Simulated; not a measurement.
## A breaking trace: C2, between Au (111) faces with pyramids

When does the contact break, and what does it conduct before?

Calculated with an electronic-structure code; DFT PBE, plane waves, PAW; relaxation of a junction, electrodes held but for their tips, in the first sound run; inputs show where later runs differ.

Most raw output is cut from this account.

### 1. The starting structure

The cell holds 64 atoms: 62 Au and 2 C. Its edges and angles: a = 8.825 Å, b = 8.825 Å, c = 26.558 Å, α = 90.0°, β = 90.0°, γ = 60.0°. Electrodes: Au (111) 3x3 face with a four-atom pyramid; the apex atoms were set 5.278 Å apart. Regions: lower lead, 31 atoms (31 Au); bridge, 2 atoms (2 C); upper lead, 31 atoms (31 Au). The structure is stacked along c, and the current runs across the ab planes.

### 2. Relaxing the junction, displacement 0 Å

The bridge and the electrodes' tips relax, while 54 atoms stay at the lead's spacing, so that the ends still repeat as a lead.

The input, input.yaml:

```yaml
crystal:
  lattice:
    - [8.8246926292, 0.0, 0.0]
    - [4.4123463146, 7.6424079975, 0.0]
    - [0.0, 0.0, 26.5577452817]
  atoms:
    - { symbol: Au, position: [0.722222222, 0.722222222, 0.0] }
    - { symbol: Au, position: [0.722222222, 0.055555556, 0.0] }
    - { symbol: Au, position: [0.722222222, 0.388888889, 0.0] }
    - { symbol: Au, position: [0.055555556, 0.722222222, 0.0] }
    - { symbol: Au, position: [0.055555556, 0.055555556, 0.0] }
    - { symbol: Au, position: [0.055555556, 0.388888889, 0.0] }
    - { symbol: Au, position: [0.388888889, 0.722222222, 0.0] }
    - { symbol: Au, position: [0.388888889, 0.055555556, 0.0] }
[... 52 atom lines left out ...]
    - { symbol: Au, position: [0.944444444, 0.277777778, 0.909563967] }
    - { symbol: Au, position: [0.277777778, 0.611111111, 0.909563967] }
    - { symbol: Au, position: [0.277777778, 0.944444444, 0.909563967] }
    - { symbol: Au, position: [0.277777778, 0.277777778, 0.909563967] }
kpoints:
  mp_grid: { grid: [2, 2, 1] }
scf:
  occupations: { method: fermi_dirac, width: 0.1 }
hamiltonian:
  xc: pbe
relax:
  constraints:
    - { sites: [0, 1, 2, 3, 4, 5, 6, 7, 8, 9, 10, 11, 12, 13, 14, 15, 16, 17, 18, 19, 20, 21, 22, 23, 24, 25, 26, 37, 38, 39, 40, 41, 42, 43, 44, 45, 46, 47, 48, 49, 50, 51, 52, 53, 54, 55, 56, 57, 58, 59, 60, 61, 62, 63] }
  f_tol: 0.05
  max_steps: 45
```

Launch:

```console
> dft run input.yaml --threads 16 --pin off --max-ram 61440MiB --backend cuda --events-out ev --progress --plain --runs-dir out --max-vram 78GiB
```

The job ended after 3.7 s (1 × NVIDIA GB200 with 16 threads of Arm Neoverse V2, shared host; peak memory 1.6 GiB; 9.5 s of CPU time).

Step by step:

| step | energy less that of the first step (eV) | largest force component (eV/Å) |
| --- | --- | --- |
| 1 | 0.0000 | 0.7283 |
| 2 | -0.1499 | 0.6023 |
| 3 | -0.2866 | 0.1215 |
| 4 | -0.2898 | 0.0394 |

Forces are held to the 12 operations that the run works with; a distortion that breaks them can't arise in this run.

The atoms that moved most (Å):

| atom | dx | dy | dz | length |
| --- | --- | --- | --- | --- |
| Au36 | 0.049 | -0.028 | 0.110 | 0.124 |
| Au37 | 0.000 | 0.057 | 0.110 | 0.124 |
| Au35 | -0.049 | -0.028 | 0.110 | 0.124 |
| Au28 | 0.049 | 0.028 | -0.110 | 0.124 |
| Au30 | 0.000 | -0.057 | -0.110 | 0.124 |
| Au29 | -0.049 | 0.028 | -0.110 | 0.124 |
| Au31 | 0.000 | 0.000 | 0.012 | 0.012 |
| Au34 | 0.000 | 0.000 | -0.012 | 0.012 |

This step gave:

| Property | Result |
| --- | --- |
| energy at zero smearing | -815745.3366 eV |

The largest force component on a free atom ends at 0.039 eV/Å, under the limit of 0.05. The apex atoms end 5.25 Å apart, and their nearest bridge atoms lie at 2.00 Å (Au–C) and 2.00 Å (Au–C).

### 3. Transmission, displacement 0 Å

This step: DFT PBE, plane waves, PAW; transmission of a junction between electrodes.

The cell is now read as a scatterer between two semi-infinite leads, named by two sites one period apart. The scattering states in its self-consistent potential are matched to the leads' states at each energy. A mesh across the current samples the surface zone of the faces.

The input, input.yaml:

```yaml
crystal:
  lattice:
    - [8.8246926292, 0.0, 0.0]
    - [4.4123463146, 7.6424079975, 0.0]
    - [0.0, 0.0, 26.5577452817]
  atoms:
    - { symbol: Au, position: [0.722222222, 0.722222222, 1.0e-10] }
    - { symbol: Au, position: [0.722222222, 0.055555556, 1.0e-10] }
    - { symbol: Au, position: [0.722222222, 0.388888889, 1.0e-10] }
    - { symbol: Au, position: [0.055555556, 0.722222222, 1.0e-10] }
    - { symbol: Au, position: [0.0555555557, 0.0555555557, 1.0e-10] }
    - { symbol: Au, position: [0.0555555557, 0.3888888887, 1.0e-10] }
    - { symbol: Au, position: [0.388888889, 0.722222222, 1.0e-10] }
    - { symbol: Au, position: [0.3888888887, 0.0555555557, 1.0e-10] }
[... 52 atom lines left out ...]
    - { symbol: Au, position: [0.944444444, 0.277777778, 0.9095639671] }
    - { symbol: Au, position: [0.277777778, 0.611111111, 0.9095639671] }
    - { symbol: Au, position: [0.277777778, 0.944444444, 0.9095639671] }
    - { symbol: Au, position: [0.277777778, 0.277777778, 0.9095639671] }
kpoints:
  mp_grid: { grid: [4, 4, 1] }
scf:
  occupations: { method: fermi_dirac, width: 0.1 }
hamiltonian:
  xc: pbe
output:
  transmission:
    leads: [[55, 0]]
    e_range: [-0.42, 0.42]
    de: 0.035
    kmesh: [4, 4]
  write_potential: true
  write_density: true
  volumetric_format: npy
```

Run time: 52 s. Hardware: 1 × NVIDIA GB200 with 16 threads; peak memory 6.5 GiB.

Numbers from this step:

| Quantity | Value |
| --- | --- |
| energy at zero smearing | -815747.0697 eV |
| transmission at the energy nearest the Fermi level, one spin | 0.2251 |
| step of the lead's Hamiltonian | 33.5 meV |
| conductance of the junction | 0.2246 G₀ |
| conductance of the bulk lead, a 3×3 cell, mean over the mesh | 7.673 G₀ |
| channels of the bulk lead, one spin, mean over the mesh | 7.688 |

Transmission, one spin against energy, zero at the Fermi level:

| energy (eV) | transmission, one spin |
| --- | --- |
| -0.420 | 0.440 |
| -0.385 | 0.373 |
| -0.350 | 0.327 |
| -0.315 | 0.294 |
| -0.280 | 0.269 |
| -0.245 | 0.251 |
| -0.210 | 0.245 |
| -0.175 | 0.233 |
| -0.140 | 0.228 |
| -0.105 | 0.229 |
| -0.070 | 0.226 |
| -0.035 | 0.226 |
| 0.000 | 0.225 |
| 0.035 | 0.222 |
| 0.070 | 0.219 |
| 0.105 | 0.215 |
| 0.140 | 0.211 |
| 0.175 | 0.205 |
| 0.210 | 0.191 |
| 0.245 | 0.238 |
| 0.280 | 0.297 |
| 0.315 | 0.357 |
| 0.350 | 0.394 |
| 0.385 | 0.404 |
| 0.420 | 0.391 |

Open channels of the lead, one spin against energy, zero at the Fermi level:

```
energy (eV)  open channels of the lead, one spin
     -0.420                                 6.56
     -0.385                                 6.56
     -0.350                                 6.56
     -0.315                                 7.31
     -0.280                                 7.69
     -0.245                                 7.69
     -0.210                                 7.69
     -0.175                                 7.69
     -0.140                                 7.69
     -0.105                                 7.69
     -0.070                                 7.69
     -0.035                                 7.69
      0.000                                 7.69
      0.035                                 7.69
      0.070                                 7.69
      0.105                                 7.69
      0.140                                 7.69
      0.175                                 7.69
      0.210                                 7.31
      0.245                                 7.31
      0.280                                 7.31
      0.315                                 7.31
      0.350                                 7.31
      0.385                                 7.31
      0.420                                 7.31
```

The planar mean of the electrostatic potential energy, less the Fermi level oscillates, so the rows of the table below give means over windows of 2.51 Å about each position, cut where the curve ends. Its maxima inside the range that stand out by 2 % of the span (Å: eV): 1.2: 0.911, 3.5: 0.869, 6.2: 2.27, 8.4: 4.43, 10.6: 5.59, 12.1: 5.70, 13.6: 5.56, 15.8: 4.40, 18.0: 2.35, 20.5: 0.927, 22.9: 0.773, 25.4: 0.907. Its minima: 2.5: -16.0, 4.9: -16.0, 7.2: -1.65, 9.4: 3.28, 11.5: 4.84, 12.7: 4.82, 14.8: 3.27, 17.0: -1.72, 19.5: -15.8, 21.7: -16.2, 24.2: -16.2.

The planar mean of the electrostatic potential energy, less the Fermi level by z; means over each step:

| z (Å) | planar mean of the electrostatic potential energy, less the Fermi level (eV) |
| --- | --- |
| 1.25 | -8.17 |
| 3.76 | -8.08 |
| 6.27 | -2.36 |
| 8.79 | 3.36 |
| 11.29 | 5.23 |
| 13.80 | 4.55 |
| 16.31 | 1.57 |
| 18.82 | -6.66 |
| 21.33 | -7.68 |
| 23.84 | -7.52 |
| 26.35 | -5.49 |

By hand: the program gives 2.5801 × 10^13 S/m² over the cell's cross-section of 67.44 Å² = 6.744 × 10^-19 m², so one cell conducts 1.740 × 10^-5 S. Divided by G0 = 2e²/h = 7.748 × 10^-5 S this is 0.225 G0, a resistance of 57.5 kΩ.

The conductance is 0.225 G₀. The lead's Hamiltonian steps by 33.5 meV, which the program calls too much for a lead. The largest term of the program's error estimate is 96 %, from the k-mesh.

### 4. Relaxation of the scattering region, displacement 0.3 Å

This step: DFT PBE, plane waves, PAW; relaxation of a junction, electrodes held but for their tips.

The electrodes are moved to a displacement of 0.3 Å, starting from the last relaxed geometry, with the added length put in thirds behind each tip atom and into one gap between the tips; the free atoms then relax.

The cell differs from the one that the last finished run ended in (c 26.558 → 26.858 Å).

The input, input.yaml:

```yaml
crystal:
  lattice:
    - [8.8246926292, 0.0, 0.0]
    - [4.4123463146, 7.6424079975, 0.0]
    - [0.0, 0.0, 26.8577452817]
  atoms:
    - { symbol: Au, position: [0.722222222, 0.722222222, 0.0] }
    - { symbol: Au, position: [0.722222222, 0.055555556, 0.0] }
    - { symbol: Au, position: [0.722222222, 0.388888889, 0.0] }
    - { symbol: Au, position: [0.055555556, 0.722222222, 0.0] }
    - { symbol: Au, position: [0.055555556, 0.055555556, 0.0] }
    - { symbol: Au, position: [0.055555556, 0.388888889, 0.0] }
    - { symbol: Au, position: [0.388888889, 0.722222222, 0.0] }
    - { symbol: Au, position: [0.388888889, 0.055555556, 0.0] }
[... 52 atom lines left out ...]
    - { symbol: Au, position: [0.944444444, 0.277777778, 0.910574134] }
    - { symbol: Au, position: [0.277777778, 0.611111111, 0.910574134] }
    - { symbol: Au, position: [0.277777778, 0.944444444, 0.910574134] }
    - { symbol: Au, position: [0.277777778, 0.277777778, 0.910574134] }
kpoints:
  mp_grid: { grid: [2, 2, 1] }
scf:
  occupations: { method: fermi_dirac, width: 0.1 }
hamiltonian:
  xc: pbe
relax:
  constraints:
    - { sites: [0, 1, 2, 3, 4, 5, 6, 7, 8, 9, 10, 11, 12, 13, 14, 15, 16, 17, 18, 19, 20, 21, 22, 23, 24, 25, 26, 37, 38, 39, 40, 41, 42, 43, 44, 45, 46, 47, 48, 49, 50, 51, 52, 53, 54, 55, 56, 57, 58, 59, 60, 61, 62, 63] }
  f_tol: 0.05
  max_steps: 45
```

Run time: 4.4 s. Hardware: 1 × NVIDIA GB200 with 16 threads; peak memory 1.6 GiB; 11 s of CPU time.

The steps of the relaxation:

```
step  energy less that of the first step (eV)  largest force component (eV/Å)
   1                                   0.0000                          5.1733
   2                                  -0.2621                          1.7173
   3                                  -0.2837                          0.4566
   4                                  -0.2857                          0.0208
   5                                  -0.2857                          0.0247
```

Forces are held to the 12 operations that the run works with; a distortion that breaks them can't arise in this run.

The atoms that moved most (Å):

```
atom      dx      dy      dz  length
 C32   0.000   0.000   0.048   0.048
 C33   0.000   0.000  -0.048   0.048
Au37   0.000   0.013  -0.028   0.031
Au36   0.011  -0.006  -0.028   0.031
Au35  -0.011  -0.006  -0.028   0.031
Au28   0.011   0.006   0.028   0.031
Au29  -0.011   0.006   0.028   0.031
Au30   0.000  -0.013   0.028   0.031
```

By hand: the energy changes by +0.3847 eV over 0.30 Å, a mean force of 1.282 eV/Å × 1.602 = 2.05 nN, on the relaxations' thin mesh.

The largest force component on a free atom ends at 0.025 eV/Å, under the limit of 0.05. The apex atoms end 5.29 Å apart, and their nearest bridge atoms lie at 2.02 Å (Au–C) and 2.02 Å (Au–C).

### 5. The open system, displacement 0.3 Å

This step: DFT PBE, plane waves, PAW; transmission of a junction between electrodes.

The transmission is computed for this geometry in the same way.

The input, input.yaml:

```yaml
crystal:
  lattice:
    - [8.8246926292, 0.0, 0.0]
    - [4.4123463146, 7.6424079975, 0.0]
    - [0.0, 0.0, 26.8577452817]
  atoms:
    - { symbol: Au, position: [0.722222222, 0.722222222, 2.0e-10] }
    - { symbol: Au, position: [0.722222222, 0.055555556, 2.0e-10] }
    - { symbol: Au, position: [0.722222222, 0.388888889, 2.0e-10] }
    - { symbol: Au, position: [0.055555556, 0.722222222, 2.0e-10] }
    - { symbol: Au, position: [0.0555555557, 0.0555555557, 2.0e-10] }
    - { symbol: Au, position: [0.0555555557, 0.3888888887, 2.0e-10] }
    - { symbol: Au, position: [0.388888889, 0.722222222, 2.0e-10] }
    - { symbol: Au, position: [0.3888888887, 0.0555555557, 2.0e-10] }
[... 52 atom lines left out ...]
    - { symbol: Au, position: [0.944444444, 0.277777778, 0.9105741342] }
    - { symbol: Au, position: [0.277777778, 0.611111111, 0.9105741342] }
    - { symbol: Au, position: [0.277777778, 0.944444444, 0.9105741342] }
    - { symbol: Au, position: [0.277777778, 0.277777778, 0.9105741342] }
kpoints:
  mp_grid: { grid: [4, 4, 1] }
scf:
  occupations: { method: fermi_dirac, width: 0.1 }
hamiltonian:
  xc: pbe
output:
  transmission:
    leads: [[55, 0]]
    e_range: [-0.42, 0.42]
    de: 0.035
    kmesh: [4, 4]
  write_potential: true
  write_density: true
  volumetric_format: npy
```

Elapsed: 53 s, on 1 × NVIDIA GB200 with 16 threads; peak memory 6.4 GiB; 6.7 min of CPU time.

Numbers from this step:

```
energy at zero smearing                                      : -815746.6833 eV
transmission at the energy nearest the Fermi level, one spin : 0.2202
step of the lead's Hamiltonian                               : 33.9 meV
conductance of the junction                                  : 0.2191 G₀
conductance of the bulk lead, a 3×3 cell, mean over the mesh : 7.672 G₀
```

The transmission, one spin by energy, zero at the Fermi level:

| energy (eV) | transmission, one spin |
| --- | --- |
| -0.420 | 0.669 |
| -0.385 | 0.481 |
| -0.350 | 0.380 |
| -0.315 | 0.320 |
| -0.280 | 0.279 |
| -0.245 | 0.253 |
| -0.210 | 0.243 |
| -0.175 | 0.229 |
| -0.140 | 0.225 |
| -0.105 | 0.226 |
| -0.070 | 0.223 |
| -0.035 | 0.222 |
| 0.000 | 0.220 |
| 0.035 | 0.216 |
| 0.070 | 0.211 |
| 0.105 | 0.206 |
| 0.140 | 0.200 |
| 0.175 | 0.192 |
| 0.210 | 0.174 |
| 0.245 | 0.225 |
| 0.280 | 0.297 |
| 0.315 | 0.371 |
| 0.350 | 0.409 |
| 0.385 | 0.410 |
| 0.420 | 0.386 |

The conductance is 0.219 G₀. The conductance is 0.98 times that of the last run that gave one. The lead's Hamiltonian steps by 33.9 meV, which the program calls too much for a lead. The largest term of the program's error estimate is 120 %, from the k-mesh.

### 6. Relaxing the junction, displacement 0.6 Å

This step: DFT PBE, plane waves, PAW; relaxation of a junction, electrodes held but for their tips.

The electrodes are moved to a displacement of 0.6 Å, starting from the last relaxed geometry, with the added length put in thirds behind each tip atom and into one gap between the tips; the free atoms then relax.

The cell differs from the one that the last finished run ended in (c 26.858 → 27.158 Å).

The input, input.yaml:

```yaml
crystal:
  lattice:
    - [8.8246926292, 0.0, 0.0]
    - [4.4123463146, 7.6424079975, 0.0]
    - [0.0, 0.0, 27.1577452817]
  atoms:
    - { symbol: Au, position: [0.722222222, 0.722222222, 0.0] }
    - { symbol: Au, position: [0.722222222, 0.055555556, 0.0] }
    - { symbol: Au, position: [0.722222222, 0.388888889, 0.0] }
    - { symbol: Au, position: [0.055555556, 0.722222222, 0.0] }
    - { symbol: Au, position: [0.055555556, 0.055555556, 0.0] }
    - { symbol: Au, position: [0.055555556, 0.388888889, 0.0] }
    - { symbol: Au, position: [0.388888889, 0.722222222, 0.0] }
    - { symbol: Au, position: [0.388888889, 0.055555556, 0.0] }
[... 52 atom lines left out ...]
    - { symbol: Au, position: [0.944444444, 0.277777778, 0.911561984] }
    - { symbol: Au, position: [0.277777778, 0.611111111, 0.911561984] }
    - { symbol: Au, position: [0.277777778, 0.944444444, 0.911561984] }
    - { symbol: Au, position: [0.277777778, 0.277777778, 0.911561984] }
kpoints:
  mp_grid: { grid: [2, 2, 1] }
scf:
  occupations: { method: fermi_dirac, width: 0.1 }
hamiltonian:
  xc: pbe
relax:
  constraints:
    - { sites: [0, 1, 2, 3, 4, 5, 6, 7, 8, 9, 10, 11, 12, 13, 14, 15, 16, 17, 18, 19, 20, 21, 22, 23, 24, 25, 26, 37, 38, 39, 40, 41, 42, 43, 44, 45, 46, 47, 48, 49, 50, 51, 52, 53, 54, 55, 56, 57, 58, 59, 60, 61, 62, 63] }
  f_tol: 0.05
  max_steps: 45
```

The job ended after 4.4 s (1 × NVIDIA GB200 with 16 threads; peak memory 1.6 GiB; 12 s of CPU time).

The steps of the relaxation:

```csv
step,energy less that of the first step (eV),largest force component (eV/Å)
1,0.0000,5.0726
2,-0.2574,1.6921
3,-0.2784,0.4503
4,-0.2800,0.0200
5,-0.2800,0.0275
```

The run keeps the 12 symmetry operations that it works with, so distortions that break them were not tested.

The atoms that moved most (Å):

| atom | dx | dy | dz | length |
| --- | --- | --- | --- | --- |
| C33 | 0.000 | 0.000 | -0.049 | 0.049 |
| C32 | 0.000 | 0.000 | 0.049 | 0.049 |
| Au34 | 0.000 | 0.000 | -0.040 | 0.040 |
| Au31 | 0.000 | 0.000 | 0.040 | 0.040 |
| Au37 | 0.000 | 0.010 | -0.020 | 0.023 |
| Au36 | 0.008 | -0.005 | -0.020 | 0.023 |
| Au35 | -0.008 | -0.005 | -0.020 | 0.023 |
| Au29 | -0.008 | 0.005 | 0.020 | 0.023 |

The largest force component on a free atom ends at 0.028 eV/Å, under the limit of 0.05. The apex atoms end 5.31 Å apart, and their nearest bridge atoms lie at 2.03 Å (Au–C) and 2.03 Å (Au–C).

### 7. Transmission between the leads, displacement 0.6 Å

This step: DFT PBE, plane waves, PAW; transmission of a junction between electrodes.

The input, input.yaml:

```yaml
crystal:
  lattice:
    - [8.8246926292, 0.0, 0.0]
    - [4.4123463146, 7.6424079975, 0.0]
    - [0.0, 0.0, 27.1577452817]
  atoms:
    - { symbol: Au, position: [0.722222222, 0.722222222, -1.0e-10] }
    - { symbol: Au, position: [0.722222222, 0.055555556, -1.0e-10] }
    - { symbol: Au, position: [0.722222222, 0.388888889, -1.0e-10] }
    - { symbol: Au, position: [0.055555556, 0.722222222, -1.0e-10] }
    - { symbol: Au, position: [0.0555555557, 0.0555555557, -1.0e-10] }
    - { symbol: Au, position: [0.0555555557, 0.3888888887, -1.0e-10] }
    - { symbol: Au, position: [0.388888889, 0.722222222, -1.0e-10] }
    - { symbol: Au, position: [0.3888888887, 0.0555555557, -1.0e-10] }
[... 52 atom lines left out ...]
    - { symbol: Au, position: [0.944444444, 0.277777778, 0.9115619839] }
    - { symbol: Au, position: [0.277777778, 0.611111111, 0.9115619839] }
    - { symbol: Au, position: [0.277777778, 0.944444444, 0.9115619839] }
    - { symbol: Au, position: [0.277777778, 0.277777778, 0.9115619839] }
kpoints:
  mp_grid: { grid: [4, 4, 1] }
scf:
  occupations: { method: fermi_dirac, width: 0.1 }
hamiltonian:
  xc: pbe
output:
  transmission:
    leads: [[55, 0]]
    e_range: [-0.42, 0.42]
    de: 0.035
    kmesh: [4, 4]
  write_potential: true
  write_density: true
  volumetric_format: npy
```

The job ended after 56 s (1 × NVIDIA GB200 with 16 threads; peak memory 6.1 GiB).

Table of transmission, one spin by energy, zero at the Fermi level:

```
energy (eV)  transmission, one spin
     -0.420                    1.54
     -0.385                   0.804
     -0.350                   0.505
     -0.315                   0.370
     -0.280                   0.297
     -0.245                   0.254
     -0.210                   0.237
     -0.175                   0.220
     -0.140                   0.215
     -0.105                   0.217
     -0.070                   0.214
     -0.035                   0.213
      0.000                   0.209
      0.035                   0.204
      0.070                   0.199
      0.105                   0.193
      0.140                   0.185
      0.175                   0.176
      0.210                   0.155
      0.245                   0.206
      0.280                   0.288
      0.315                   0.373
      0.350                   0.411
      0.385                   0.407
      0.420                   0.376
```

The conductance is 0.208 G₀. The conductance is 0.95 times that of the last run that gave one. The lead's Hamiltonian steps by 34.2 meV, which the program calls too much for a lead. The largest term of the program's error estimate is 140 %, from the k-mesh.

[end of part 1 of 2]

[Logs are printed without paths, hosts, clocks, repeated set-up lines and the standing remarks that a program may print on its own settings, such as how far it seeks lower states.]

[Hosts, paths, dates, database ids (printed as entryN), source tags and the programs' standing remarks are cut or masked in the printed files.]
